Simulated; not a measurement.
```xyz
8
Lattice="2.896 2.896 0.000 -2.896 2.896 0.000 0.000 0.000 11.515" Properties=species:S:1:pos:R:3 pbc="T T T" subject="(CdS)3(MgS)1 [001] superlattice, started as zinc blende: phonons and vibrational spectra" method="DFT PBEsol, scalar-relativistic, plane waves, PAW" program="unnamed code" settings_of_one_run="cutoff 420 eV, 8×8×2 k-mesh, fixed occupations" cost="3 runs, 4.1 min in all on 8 threads of Intel Xeon 6975P-C (Granite Rapids), shared host (the runs of this entry)" notes="The structure was built from a prototype and need not be the compound’s stable phase. The program’s warnings: field response mesh resolution. With the field response the log warns that the k mesh is coarse for the force constants too, so the frequencies may not be converged. The starting cell was built on a prototype and not taken from a measurement, so the phase need not exist. With the macroscopic field of the longitudinal modes the top of the zone-centre spectrum lies at 375 cm⁻¹, against 353 cm⁻¹ without it. Averaged over orientations, the strongest Raman line at 532 nm and 300 K is at 84 cm⁻¹, among the modes without the field; their longitudinal partners can be Raman active too. The tensors are the static, non-resonant ones, while 532 nm light (2.33 eV) lies above the computed gap. These are harmonic frequencies at zero temperature: anharmonic shifts, linewidths and thermal expansion are left out." space_group_after_relaxation_within_0p01_a="P-4m2" volume_per_atom="24.1 Å³" gap_on_the_k_mesh="1.46 eV" highest_optical_mode_at_the_zone_centre_no_lo_to_term="353 cm⁻¹" top_of_the_zone_centre_spectrum_with_the_field="375 cm⁻¹" lowest_optical_zone_centre_mode="47.4 cm⁻¹" mean_high_frequency_dielectric_constant="5.67" mean_static_dielectric_constant="8.83" largest_born_charge_third_of_the_trace="2.11 e" imaginary_modes_at_gamma_the_only_wavevector_solved="none"
Cd    0.000    0.000   -0.059
Cd    0.000    2.896    2.879
Cd    0.000    0.000    5.816
Mg    0.000    2.896    8.636
S    -1.448    4.343    1.411
S    -1.448    1.448    4.347
S    -1.448    4.343    7.288
S    -1.448    1.448    9.984
```

[Logs are printed without paths, hosts, clocks, repeated set-up lines and the standing remarks that a program may print on its own settings, such as how far it seeks lower states.]

[Hosts, paths, dates, database ids (printed as entryN), source tags and the programs' standing remarks are cut or masked in the printed files.]
